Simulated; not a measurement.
# A breaking trace: apex to apex contact, between Al (111) faces with pyramids

Aim: conductance and force as the electrodes are drawn apart.

Program: an electronic-structure code. Level of theory: DFT PBE, plane waves, PAW; relaxation of a junction, electrodes held but for their tips, in the first sound run; inputs show where later runs differ. Results are calculated unless marked as measured.

## 1. Starting point

The cell holds 62 atoms: 62 Al. Its edges and angles: a = 8.570 Å, b = 8.570 Å, c = 22.237 Å, α = 90.0°, β = 90.0°, γ = 60.0°. Regions: lower lead, 31 atoms (31 Al); upper lead, 31 atoms (31 Al). The structure is stacked along c, and the current runs across the ab planes.

## 2. Relaxation of the scattering region, displacement -1 Å

The electrodes' tips relax, while 54 atoms stay at the lead's spacing, so that the ends still repeat as a lead. A lower cutoff serves here, since only the geometry is wanted. The trace starts at a displacement of -1.0 Å from the geometry as built.

Contents of input.yaml:

```yaml
crystal:
  lattice:
    - [8.570134188, 0.0, 0.0]
    - [4.285067094, 7.4219539206, 0.0]
    - [0.0, 0.0, 22.2369467319]
  atoms:
    - { symbol: Al, position: [0.722222222, 0.722222222, 0.0] }
    - { symbol: Al, position: [0.722222222, 0.055555556, 0.0] }
    - { symbol: Al, position: [0.722222222, 0.388888889, 0.0] }
    - { symbol: Al, position: [0.055555556, 0.722222222, 0.0] }
    - { symbol: Al, position: [0.055555556, 0.055555556, 0.0] }
    - { symbol: Al, position: [0.055555556, 0.388888889, 0.0] }
    - { symbol: Al, position: [0.388888889, 0.722222222, 0.0] }
    - { symbol: Al, position: [0.388888889, 0.055555556, 0.0] }
    - { symbol: Al, position: [0.388888889, 0.388888889, 0.0] }
    - { symbol: Al, position: [0.833333333, 0.833333333, 0.104892777] }
    - { symbol: Al, position: [0.833333333, 0.166666667, 0.104892777] }
    - { symbol: Al, position: [0.833333333, 0.5, 0.104892777] }
    - { symbol: Al, position: [0.166666667, 0.833333333, 0.104892777] }
    - { symbol: Al, position: [0.166666667, 0.166666667, 0.104892777] }
    - { symbol: Al, position: [0.166666667, 0.5, 0.104892777] }
    - { symbol: Al, position: [0.5, 0.833333333, 0.104892777] }
    - { symbol: Al, position: [0.5, 0.166666667, 0.104892777] }
    - { symbol: Al, position: [0.5, 0.5, 0.104892777] }
    - { symbol: Al, position: [0.944444444, 0.944444444, 0.209785553] }
    - { symbol: Al, position: [0.944444444, 0.277777778, 0.209785553] }
    - { symbol: Al, position: [0.944444444, 0.611111111, 0.209785553] }
    - { symbol: Al, position: [0.277777778, 0.944444444, 0.209785553] }
    - { symbol: Al, position: [0.277777778, 0.277777778, 0.209785553] }
    - { symbol: Al, position: [0.277777778, 0.611111111, 0.209785553] }
    - { symbol: Al, position: [0.611111111, 0.944444444, 0.209785553] }
    - { symbol: Al, position: [0.611111111, 0.277777778, 0.209785553] }
    - { symbol: Al, position: [0.611111111, 0.611111111, 0.209785553] }
    - { symbol: Al, position: [0.388888889, 0.388888889, 0.31467833] }
    - { symbol: Al, position: [0.722222222, 0.388888889, 0.31467833] }
    - { symbol: Al, position: [0.388888889, 0.722222222, 0.31467833] }
    - { symbol: Al, position: [0.5, 0.5, 0.397238545] }
    - { symbol: Al, position: [0.5, 0.5, 0.497868678] }
    - { symbol: Al, position: [0.611111111, 0.611111111, 0.580428894] }
    - { symbol: Al, position: [0.277777778, 0.611111111, 0.580428894] }
    - { symbol: Al, position: [0.611111111, 0.277777778, 0.580428894] }
    - { symbol: Al, position: [0.388888889, 0.388888889, 0.68532167] }
    - { symbol: Al, position: [0.388888889, 0.722222222, 0.68532167] }
    - { symbol: Al, position: [0.388888889, 0.055555556, 0.68532167] }
    - { symbol: Al, position: [0.722222222, 0.388888889, 0.68532167] }
    - { symbol: Al, position: [0.722222222, 0.722222222, 0.68532167] }
    - { symbol: Al, position: [0.722222222, 0.055555556, 0.68532167] }
    - { symbol: Al, position: [0.055555556, 0.388888889, 0.68532167] }
    - { symbol: Al, position: [0.055555556, 0.722222222, 0.68532167] }
    - { symbol: Al, position: [0.055555556, 0.055555556, 0.68532167] }
    - { symbol: Al, position: [0.5, 0.5, 0.790214447] }
    - { symbol: Al, position: [0.5, 0.833333333, 0.790214447] }
    - { symbol: Al, position: [0.5, 0.166666667, 0.790214447] }
    - { symbol: Al, position: [0.833333333, 0.5, 0.790214447] }
    - { symbol: Al, position: [0.833333333, 0.833333333, 0.790214447] }
    - { symbol: Al, position: [0.833333333, 0.166666667, 0.790214447] }
    - { symbol: Al, position: [0.166666667, 0.5, 0.790214447] }
    - { symbol: Al, position: [0.166666667, 0.833333333, 0.790214447] }
    - { symbol: Al, position: [0.166666667, 0.166666667, 0.790214447] }
    - { symbol: Al, position: [0.611111111, 0.611111111, 0.895107223] }
    - { symbol: Al, position: [0.611111111, 0.944444444, 0.895107223] }
    - { symbol: Al, position: [0.611111111, 0.277777778, 0.895107223] }
    - { symbol: Al, position: [0.944444444, 0.611111111, 0.895107223] }
    - { symbol: Al, position: [0.944444444, 0.944444444, 0.895107223] }
    - { symbol: Al, position: [0.944444444, 0.277777778, 0.895107223] }
    - { symbol: Al, position: [0.277777778, 0.611111111, 0.895107223] }
    - { symbol: Al, position: [0.277777778, 0.944444444, 0.895107223] }
    - { symbol: Al, position: [0.277777778, 0.277777778, 0.895107223] }
kpoints:
  mp_grid: { grid: [2, 2, 1] }
scf:
  occupations: { method: fermi_dirac, width: 0.1 }
hamiltonian:
  xc: pbe
relax:
  constraints:
    - { sites: [0, 1, 2, 3, 4, 5, 6, 7, 8, 9, 10, 11, 12, 13, 14, 15, 16, 17, 18, 19, 20, 21, 22, 23, 24, 25, 26, 35, 36, 37, 38, 39, 40, 41, 42, 43, 44, 45, 46, 47, 48, 49, 50, 51, 52, 53, 54, 55, 56, 57, 58, 59, 60, 61] }
  f_tol: 0.06
  max_steps: 35
basis:
  ecutwfc: "350 eV"
```

Run with:

```
dft run input.yaml --threads 8 --pin off --max-ram 20480MiB --backend cpu --events-out ev --progress --plain --runs-dir out
```

Numbers of over 12 decimals in the logs are rounded to 6 here.

The log of the run:

```text
Warning: basis.ecutwfc = 350 eV is below the records' recommended 420 eV, and the density's cutoff is lower with it unless basis.ecutrho_ratio is high enough to keep the records' density cutoff: compare with a run at a higher cutoff
Engine: dft, aarch64-unknown-linux-gnu
Pseudopotentials: kind: paw
Pseudopotential: Al, paw, valence charge 3, recommended cutoff 420 eV (normal), Al.paw
Functional definition: PBE
  parameter kappa = 0.804
  parameter beta = 0.066725
  exchange = pbe_x(kappa = kappa, mu = beta*pi^2/3)
  correlation = pbe_c(beta = beta)
Crystal: 62 atoms, lattice volume = 1414.429 Å³
Basis set: ecut = 350 eV, 21061 PW (Γ), exchange–correlation on 108×108×288 points (8 copies of the dense FFT grid, shifted against one another)
Bands: 155, of which v1, the nominal top of the filled ones, is band 93 counted from 1 (92 counted from 0)
Symmetry: 12 space group operations
Space group: P-3m1 (ITA 164), of the structure as read, at distance tolerance 1.1e-4 Å
k-points: 2 of 4
Non-local potential: Al, projectors of the file, l = 0: 2, l = 1: 2, l = 2: 1
PAW form: soft (Blöchl's): semilocal exchange-correlation on the pseudo side does not see the compensation charge
PAW one-centre angular grid: Al, 110 points (default); XC on 64 Gauss nodes
Initial density: superposition of atomic densities (neutral atoms: chi_scale 0, normalization atom), corrected by the library's trained network
Initial wavefunctions: pseudopotential atomic-orbital guess
Functional: x = pbe(κ = 0.804, μ = 0.219515), c = pbe(β = 0.066725)
SCF iter   1: F=—  HF=-33315.375791 eV  |F-HF|=—  |Δ(HF+E_count)|=         —  Δρ=2.12e-3  dr2=2.11e-1  ethr=1.77e-3  ⟨swp⟩=8.5  Hψ=1782  notcnv=0  defer=6
preconditioner: auto → LDOS  [metal: Δε(μ)=0.121 eV  Ē_g=6.350 eV  σ=0.100 eV  W_gap=0.28  n_scr=186 (ndim 8)  ℏωp=13.5 eV  f_vac=0.133  D(μ)=33.09/eV (n_scr^D=212)  β→1.0]
SCF iter   2: F=—  HF=-33315.366725 eV  |F-HF|=—  |Δ(HF+E_count)|=   9.07e-3  Δρ=8.24e-4  dr2=6.24e-2  ethr=1.13e-4  ⟨swp⟩=2.0  Hψ=593  notcnv=0  defer=15
SCF iter   3: F=—  HF=-33315.364440 eV  |F-HF|=—  |Δ(HF+E_count)|=   2.29e-3  Δρ=2.73e-4  dr2=7.31e-3  ethr=3.35e-5  ⟨swp⟩=2.5  Hψ=419  notcnv=0  defer=15
SCF iter   4: F=—  HF=-33315.363838 eV  |F-HF|=—  |Δ(HF+E_count)|=   6.02e-4  Δρ=1.10e-4  dr2=1.12e-3  ethr=3.93e-6  ⟨swp⟩=2.5  Hψ=507  notcnv=0  defer=14
SCF iter   5: F=—  HF=-33315.363693 eV  |F-HF|=—  |Δ(HF+E_count)|=   1.44e-4  Δρ=2.38e-5  dr2=3.00e-5  ethr=6.02e-7  ⟨swp⟩=2.0  Hψ=381  notcnv=0  defer=15
SCF iter   6: F=-33315.363694 eV  HF=-33315.363695 eV  |F-HF|=7.78e-7  |Δ(HF+E_count)|=   1.65e-6  Δρ=8.25e-6  dr2=2.33e-6  ethr=1.61e-8  ⟨swp⟩=4.0  Hψ=850  notcnv=0
SCF 1 converged in 6 iterations: F = -33315.363694 eV  dr2 = 2.33e-6
  greatest PAW one-centre occupation: 0.494 electrons in one spin orbital (limit 2), on the Al atom at site 31 (counted from 0), in its partial waves of l = 0
relax step   1: F+E_penalty+E_count = -33315.36369424 eV  Δ(F+E_penalty+E_count) = +0.000e0 eV  max|allowed force component| = 1.579e0 eV/Å  Δτ_max = 0.0000 Å  (6 SCF iters, dr2 threshold 9.00e-5 eV, accepted)
Initial density: handed on by an earlier stage of this run
Initial wavefunctions: those handed on with the density
iter 1 solved again at ethr=5.99e-4 eV; its pass at ethr=3.10e-3 eV (dr2=1.11e0 eV) is discarded
SCF iter   1: F=—  HF=-33316.780239 eV  |F-HF|=—  |Δ(HF+E_count)|=         —  Δρ=4.29e-3  dr2=1.12e0  ethr=5.99e-4  ⟨swp⟩=1.0  Hψ=1346  notcnv=0  defer=16
preconditioner: auto → LDOS  [metal: Δε(μ)=0.122 eV  Ē_g=6.377 eV  σ=0.100 eV  W_gap=0.29  n_scr=186 (ndim 8)  ℏωp=13.5 eV  f_vac=0.142  D(μ)=31.40/eV (n_scr^D=188)  β→1.0]
SCF iter   2: F=—  HF=-33316.598757 eV  |F-HF|=—  |Δ(HF+E_count)|=   1.81e-1  Δρ=1.55e-3  dr2=1.11e-1  ethr=5.99e-4  ⟨swp⟩=2.0  Hψ=540  notcnv=0  defer=16
SCF iter   3: F=—  HF=-33316.592227 eV  |F-HF|=—  |Δ(HF+E_count)|=   6.53e-3  Δρ=6.79e-4  dr2=2.80e-2  ethr=5.96e-5  ⟨swp⟩=2.0  Hψ=520  notcnv=0  defer=16
SCF iter   4: F=—  HF=-33316.588703 eV  |F-HF|=—  |Δ(HF+E_count)|=   3.52e-3  Δρ=1.12e-4  dr2=5.38e-4  ethr=1.50e-5  ⟨swp⟩=2.0  Hψ=488  notcnv=0  defer=18
SCF iter   5: F=-33316.588627 eV  HF=-33316.588646 eV  |F-HF|=1.87e-5  |Δ(HF+E_count)|=   5.78e-5  Δρ=2.84e-5  dr2=3.32e-5  ethr=5.38e-8  ⟨swp⟩=3.0  Hψ=1194  notcnv=0
SCF 2 converged in 5 iterations: F = -33316.588627 eV  dr2 = 3.32e-5
  greatest PAW one-centre occupation: 0.485 electrons in one spin orbital (limit 2), on the Al atom at site 34 (counted from 0), in its partial waves of l = 0
relax step   2: F+E_penalty+E_count = -33316.58862706 eV  Δ(F+E_penalty+E_count) = -1.225e0 eV  max|allowed force component| = 7.976e-1 eV/Å  Δτ_max = 0.1984 Å  (5 SCF iters, dr2 threshold 1.00e-4 eV, accepted)
SCF iter   1: F=—  HF=-33316.659964 eV  |F-HF|=—  |Δ(HF+E_count)|=         —  Δρ=9.62e-4  dr2=4.85e-2  ethr=3.29e-4  ⟨swp⟩=2.5  Hψ=645  notcnv=0  defer=19
preconditioner: auto → LDOS  [metal: Δε(μ)=0.107 eV  Ē_g=6.376 eV  σ=0.100 eV  W_gap=0.26  n_scr=186 (ndim 8)  ℏωp=13.5 eV  f_vac=0.142  D(μ)=31.71/eV (n_scr^D=188)  β→1.0]
SCF iter   2: F=—  HF=-33316.652270 eV  |F-HF|=—  |Δ(HF+E_count)|=   7.69e-3  Δρ=2.71e-4  dr2=3.21e-3  ethr=2.61e-5  ⟨swp⟩=2.0  Hψ=379  notcnv=0  defer=19
SCF iter   3: F=—  HF=-33316.653598 eV  |F-HF|=—  |Δ(HF+E_count)|=   1.33e-3  Δρ=1.09e-4  dr2=7.18e-4  ethr=1.73e-6  ⟨swp⟩=2.0  Hψ=474  notcnv=0  defer=19
SCF iter   4: F=—  HF=-33316.653473 eV  |F-HF|=—  |Δ(HF+E_count)|=   1.25e-4  Δρ=2.26e-5  dr2=2.78e-5  ethr=3.86e-7  ⟨swp⟩=2.5  Hψ=484  notcnv=0  defer=19
SCF iter   5: F=-33316.653471 eV  HF=-33316.653472 eV  |F-HF|=9.13e-7  |Δ(HF+E_count)|=   1.39e-6  Δρ=5.58e-6  dr2=1.48e-6  ethr=1.49e-8  ⟨swp⟩=4.0  Hψ=875  notcnv=0
SCF 3 converged in 5 iterations: F = -33316.653471 eV  dr2 = 1.48e-6
  greatest PAW one-centre occupation: 0.486 electrons in one spin orbital (limit 2), on the Al atom at site 33 (counted from 0), in its partial waves of l = 0
relax step   3: F+E_penalty+E_count = -33316.65347082 eV  Δ(F+E_penalty+E_count) = -6.484e-2 eV  max|allowed force component| = 1.864e-1 eV/Å  Δτ_max = 0.0475 Å  (5 SCF iters, dr2 threshold 3.98e-5 eV, accepted)
SCF iter   1: F=—  HF=-33316.654595 eV  |F-HF|=—  |Δ(HF+E_count)|=         —  Δρ=1.35e-4  dr2=6.48e-4  ethr=7.75e-6  ⟨swp⟩=2.0  Hψ=658  notcnv=0  defer=19
preconditioner: auto → LDOS  [metal: Δε(μ)=0.101 eV  Ē_g=6.374 eV  σ=0.100 eV  W_gap=0.24  n_scr=186 (ndim 8)  ℏωp=13.5 eV  f_vac=0.142  D(μ)=31.89/eV (n_scr^D=188)  β→1.0]
SCF iter   2: F=—  HF=-33316.654491 eV  |F-HF|=—  |Δ(HF+E_count)|=   1.05e-4  Δρ=5.80e-5  dr2=1.13e-4  ethr=3.48e-7  ⟨swp⟩=2.0  Hψ=520  notcnv=0  defer=19
[...]
relax step   4: F+E_penalty+E_count = -33316.65586805 eV  Δ(F+E_penalty+E_count) = -2.397e-3 eV  max|allowed force component| = 8.006e-3 eV/Å  Δτ_max = 0.0105 Å  (5 SCF iters, accepted)
SCF converged after 5 iterations
Free energy (F): -33316.655868 eV
Harris-Foulkes:  -33316.655868 eV  (|F-HF|=2.95e-8)
Internal energy: -33315.661830 eV  (E = F + TS)
E sigma→0 (E₀):  -33316.158849 eV
Entropy (-TS):   -0.994038 eV (-16.033 meV/atom)
Fermi energy:    4.620758 eV
--- Per-component energies (eV) ---
  E_band       = 74.571561
  E_kinetic    = 1375.103806
  E_local      = -11790.071988  (includes V_loc(G=0)·N_el)
  E_nonlocal   = 651.129661
  E_hartree    = 5915.383500
  E_xc         = -2440.776911
  E_vxc        = -1764.451694  (∫ρ·V_xc dr)
  E_paw        = -28975.663753  (= ΣΔE_a)
  E_vpaw       = -227.885412  (= ΣTr[D̂ρ^β])
  E_aug_tail   = -0.000351  (compensation charges beyond the density's cutoff)
  E_ewald      = 1949.234206
  E_smearing   = -0.994038  (= −TS)
  E_closure    = 0.000000  (closes the sum)
  Σ components = -33316.655868   (vs F -33316.655868, Δ=0.00e0)
--- Forces (eV/Å), atoms counted from 1 ---
  atom   1  Al     0.01063799     0.00614185     0.19726931
  atom   2  Al    -0.00000000    -0.01228370     0.19726931
  atom   3  Al     0.00385204    -0.00222398     0.24032796
  atom   4  Al    -0.01063799     0.00614185     0.19726931
  atom   5  Al     0.07585051     0.04379231     0.16859290
  atom   6  Al    -0.00000000    -0.08758463     0.16859290
  atom   7  Al    -0.00000000     0.00444795     0.24032796
  atom   8  Al    -0.07585051     0.04379231     0.16859290
  atom   9  Al    -0.00385204    -0.00222398     0.24032796
  atom  10  Al    -0.00000000     0.00000000    -0.15098881
  atom  11  Al     0.05998319    -0.08357441     0.03374105
  atom  12  Al     0.10236916    -0.01015976     0.03374105
  atom  13  Al    -0.04238597     0.09373418     0.03374105
  atom  14  Al    -0.00000000    -0.00000000    -0.10509624
  atom  15  Al    -0.10236916    -0.01015976     0.03374105
  atom  16  Al     0.04238597     0.09373418     0.03374105
  atom  17  Al    -0.05998319    -0.08357441     0.03374105
  atom  18  Al     0.00000000     0.00000000     0.09780235
  atom  19  Al    -0.02975147    -0.01717702     0.00964034
  atom  20  Al     0.27320753    -0.15773644     0.05312869
  atom  21  Al     0.00000000     0.03435404     0.00964034
  atom  22  Al    -0.00000000     0.31547288     0.05312869
  atom  23  Al    -0.27320753    -0.15773644     0.05312869
  atom  24  Al    -0.35621468     0.20566064    -0.33567987
  atom  25  Al     0.02975147    -0.01717702     0.00964034
  atom  26  Al     0.00000000    -0.41132128    -0.33567987
  atom  27  Al     0.35621468     0.20566064    -0.33567987
  atom  28  Al    -0.00134578    -0.00077699     0.00800601
  atom  29  Al     0.00134578    -0.00077699     0.00800601
  atom  30  Al    -0.00000000     0.00155397     0.00800601
  atom  31  Al    -0.00000000     0.00000000    -0.00708297
  atom  32  Al     0.00000000     0.00000000     0.00708297
  atom  33  Al     0.00134578     0.00077699    -0.00800601
  atom  34  Al    -0.00134578     0.00077699    -0.00800601
  atom  35  Al     0.00000000    -0.00155397    -0.00800601
  atom  36  Al    -0.35621468    -0.20566064     0.33567987
  atom  37  Al    -0.00000000     0.41132128     0.33567987
  atom  38  Al    -0.02975147     0.01717702    -0.00964034
  atom  39  Al     0.35621468    -0.20566064     0.33567987
  atom  40  Al     0.27320753     0.15773644    -0.05312869
[...]
atom  51  Al    -0.10236916     0.01015976    -0.03374105
  atom  52  Al    -0.05998319     0.08357441    -0.03374105
  atom  53  Al    -0.00000000    -0.00000000     0.15098881
  atom  54  Al     0.00385204     0.00222398    -0.24032796
  atom  55  Al     0.07585051    -0.04379231    -0.16859290
  atom  56  Al     0.00000000    -0.00444795    -0.24032796
  atom  57  Al     0.00000000     0.08758463    -0.16859290
  atom  58  Al    -0.07585051    -0.04379231    -0.16859290
  atom  59  Al     0.01063799    -0.00614185    -0.19726931
  atom  60  Al    -0.00385204     0.00222398    -0.24032796
  atom  61  Al    -0.00000000     0.01228370    -0.19726931
  atom  62  Al    -0.01063799    -0.00614185    -0.19726931
  max |Σ_I F_I| component: 2.32e-16 eV/Å
--- Relaxed structure (4 steps of the walk, 4 accepted, 0 SCFs on fresh bases) ---
  F+E_penalty+E_count = -33316.65586805 eV   max|allowed force component| = 8.006e-3 eV/Å
  atoms:
    - { symbol: Al, position: [0.722222, 0.722222, 1.9354838263011075e-10] }
    - { symbol: Al, position: [0.722222222, 0.055556, 1.9354838263011075e-10] }
    - { symbol: Al, position: [0.722222, 0.388889, 1.9354838263011075e-10] }
    - { symbol: Al, position: [0.055556, 0.722222, 1.9354838263011075e-10] }
    - { symbol: Al, position: [0.055556, 0.055556, 1.9354838263011075e-10] }
    - { symbol: Al, position: [0.055556, 0.388889, 1.9354838263011075e-10] }
    - { symbol: Al, position: [0.388889, 0.722222, 1.9354838263011075e-10] }
    - { symbol: Al, position: [0.388889, 0.055556, 1.9354838263011075e-10] }
    - { symbol: Al, position: [0.388889, 0.388889, 1.9354838263011075e-10] }
    - { symbol: Al, position: [0.833333, 0.833333, 0.104893] }
    - { symbol: Al, position: [0.833333333, 0.166667, 0.104893] }
    - { symbol: Al, position: [0.833333, 0.500000, 0.104893] }
    - { symbol: Al, position: [0.166667, 0.833333, 0.104893] }
    - { symbol: Al, position: [0.166667, 0.166667, 0.104893] }
    - { symbol: Al, position: [0.166667, 0.500000, 0.104893] }
    - { symbol: Al, position: [0.5, 0.833333, 0.104893] }
    - { symbol: Al, position: [0.500000, 0.166667, 0.104893] }
    - { symbol: Al, position: [0.500000, 0.500000, 0.104893] }
    - { symbol: Al, position: [0.944444, 0.944444, 0.209786] }
    - { symbol: Al, position: [0.944444, 0.277777778, 0.209786] }
    - { symbol: Al, position: [0.944444, 0.611111, 0.209786] }
    - { symbol: Al, position: [0.277778, 0.944444, 0.209786] }
    - { symbol: Al, position: [0.277778, 0.277777778, 0.209786] }
    - { symbol: Al, position: [0.277778, 0.611111111, 0.209786] }
    - { symbol: Al, position: [0.611111, 0.944444, 0.209786] }
    - { symbol: Al, position: [0.611111111, 0.277777778, 0.209786] }
    - { symbol: Al, position: [0.611111111, 0.611111111, 0.209786] }
    - { symbol: Al, position: [0.384189, 0.384189, 0.304646] }
    - { symbol: Al, position: [0.731623, 0.384189, 0.304646] }
    - { symbol: Al, position: [0.384189, 0.731623, 0.304646] }
    - { symbol: Al, position: [0.500000, 0.500000, 0.390458] }
    - { symbol: Al, position: [0.500000, 0.500000, 0.504649] }
    - { symbol: Al, position: [0.615811, 0.615811, 0.590461] }
    - { symbol: Al, position: [0.268377, 0.615811, 0.590461] }
    - { symbol: Al, position: [0.615811, 0.268377, 0.590461] }
    - { symbol: Al, position: [0.388889, 0.388889, 0.685322] }
    - { symbol: Al, position: [0.388889, 0.722222, 0.685322] }
    - { symbol: Al, position: [0.388889, 0.055556, 0.685322] }
    - { symbol: Al, position: [0.722222, 0.388889, 0.685322] }
    - { symbol: Al, position: [0.722222, 0.722222, 0.685322] }
[...]
- { symbol: Al, position: [0.166667, 0.500000, 0.790214] }
    - { symbol: Al, position: [0.166667, 0.833333, 0.790214] }
    - { symbol: Al, position: [0.166667, 0.166667, 0.790214] }
    - { symbol: Al, position: [0.611111111, 0.611111111, 0.895107] }
    - { symbol: Al, position: [0.611111, 0.944444, 0.895107] }
    - { symbol: Al, position: [0.611111111, 0.277777778, 0.895107] }
    - { symbol: Al, position: [0.944444, 0.611111, 0.895107] }
    - { symbol: Al, position: [0.944444, 0.944444, 0.895107] }
    - { symbol: Al, position: [0.944444, 0.277777778, 0.895107] }
    - { symbol: Al, position: [0.277778, 0.611111111, 0.895107] }
    - { symbol: Al, position: [0.277778, 0.944444, 0.895107] }
    - { symbol: Al, position: [0.277778, 0.277777778, 0.895107] }
```

Run time: 9.2 s. Hardware: 8 threads of Arm Neoverse V2, shared host; peak memory 2.1 GiB; 63 s of CPU time.

Relaxation path:

| step | energy less that of the first step (eV) | largest force component (eV/Å) |
| --- | --- | --- |
| 1 | 0.0000 | 1.5790 |
| 2 | -1.2249 | 0.7976 |
| 3 | -1.2898 | 0.1864 |
| 4 | -1.2922 | 0.0080 |

Forces are held to the 12 operations that the run works with; a distortion that breaks them can't arise in this run.

The atoms that moved most (Å):

| atom | dx | dy | dz | length |
| --- | --- | --- | --- | --- |
| Al30 | 0.000 | 0.070 | -0.223 | 0.234 |
| Al28 | -0.060 | -0.035 | -0.223 | 0.234 |
| Al29 | 0.060 | -0.035 | -0.223 | 0.234 |
| Al34 | -0.060 | 0.035 | 0.223 | 0.234 |
| Al33 | 0.060 | 0.035 | 0.223 | 0.234 |
| Al35 | 0.000 | -0.070 | 0.223 | 0.234 |
| Al32 | 0.000 | 0.000 | 0.151 | 0.151 |
| Al31 | 0.000 | 0.000 | -0.151 | 0.151 |

Numbers from this step:

| Quantity | Value |
| --- | --- |
| energy at zero smearing | -33316.1588 eV |

The largest force component on a free atom ends at 0.008 eV/Å, under the limit of 0.06. 

(Continued in part 2 of 6.)

[Logs are printed without paths, hosts, clocks, repeated set-up lines and the standing remarks that a program may print on its own settings, such as how far it seeks lower states.]

[Hosts, paths, dates, database ids (printed as entryN), source tags and the programs' standing remarks are cut or masked in the printed files.]
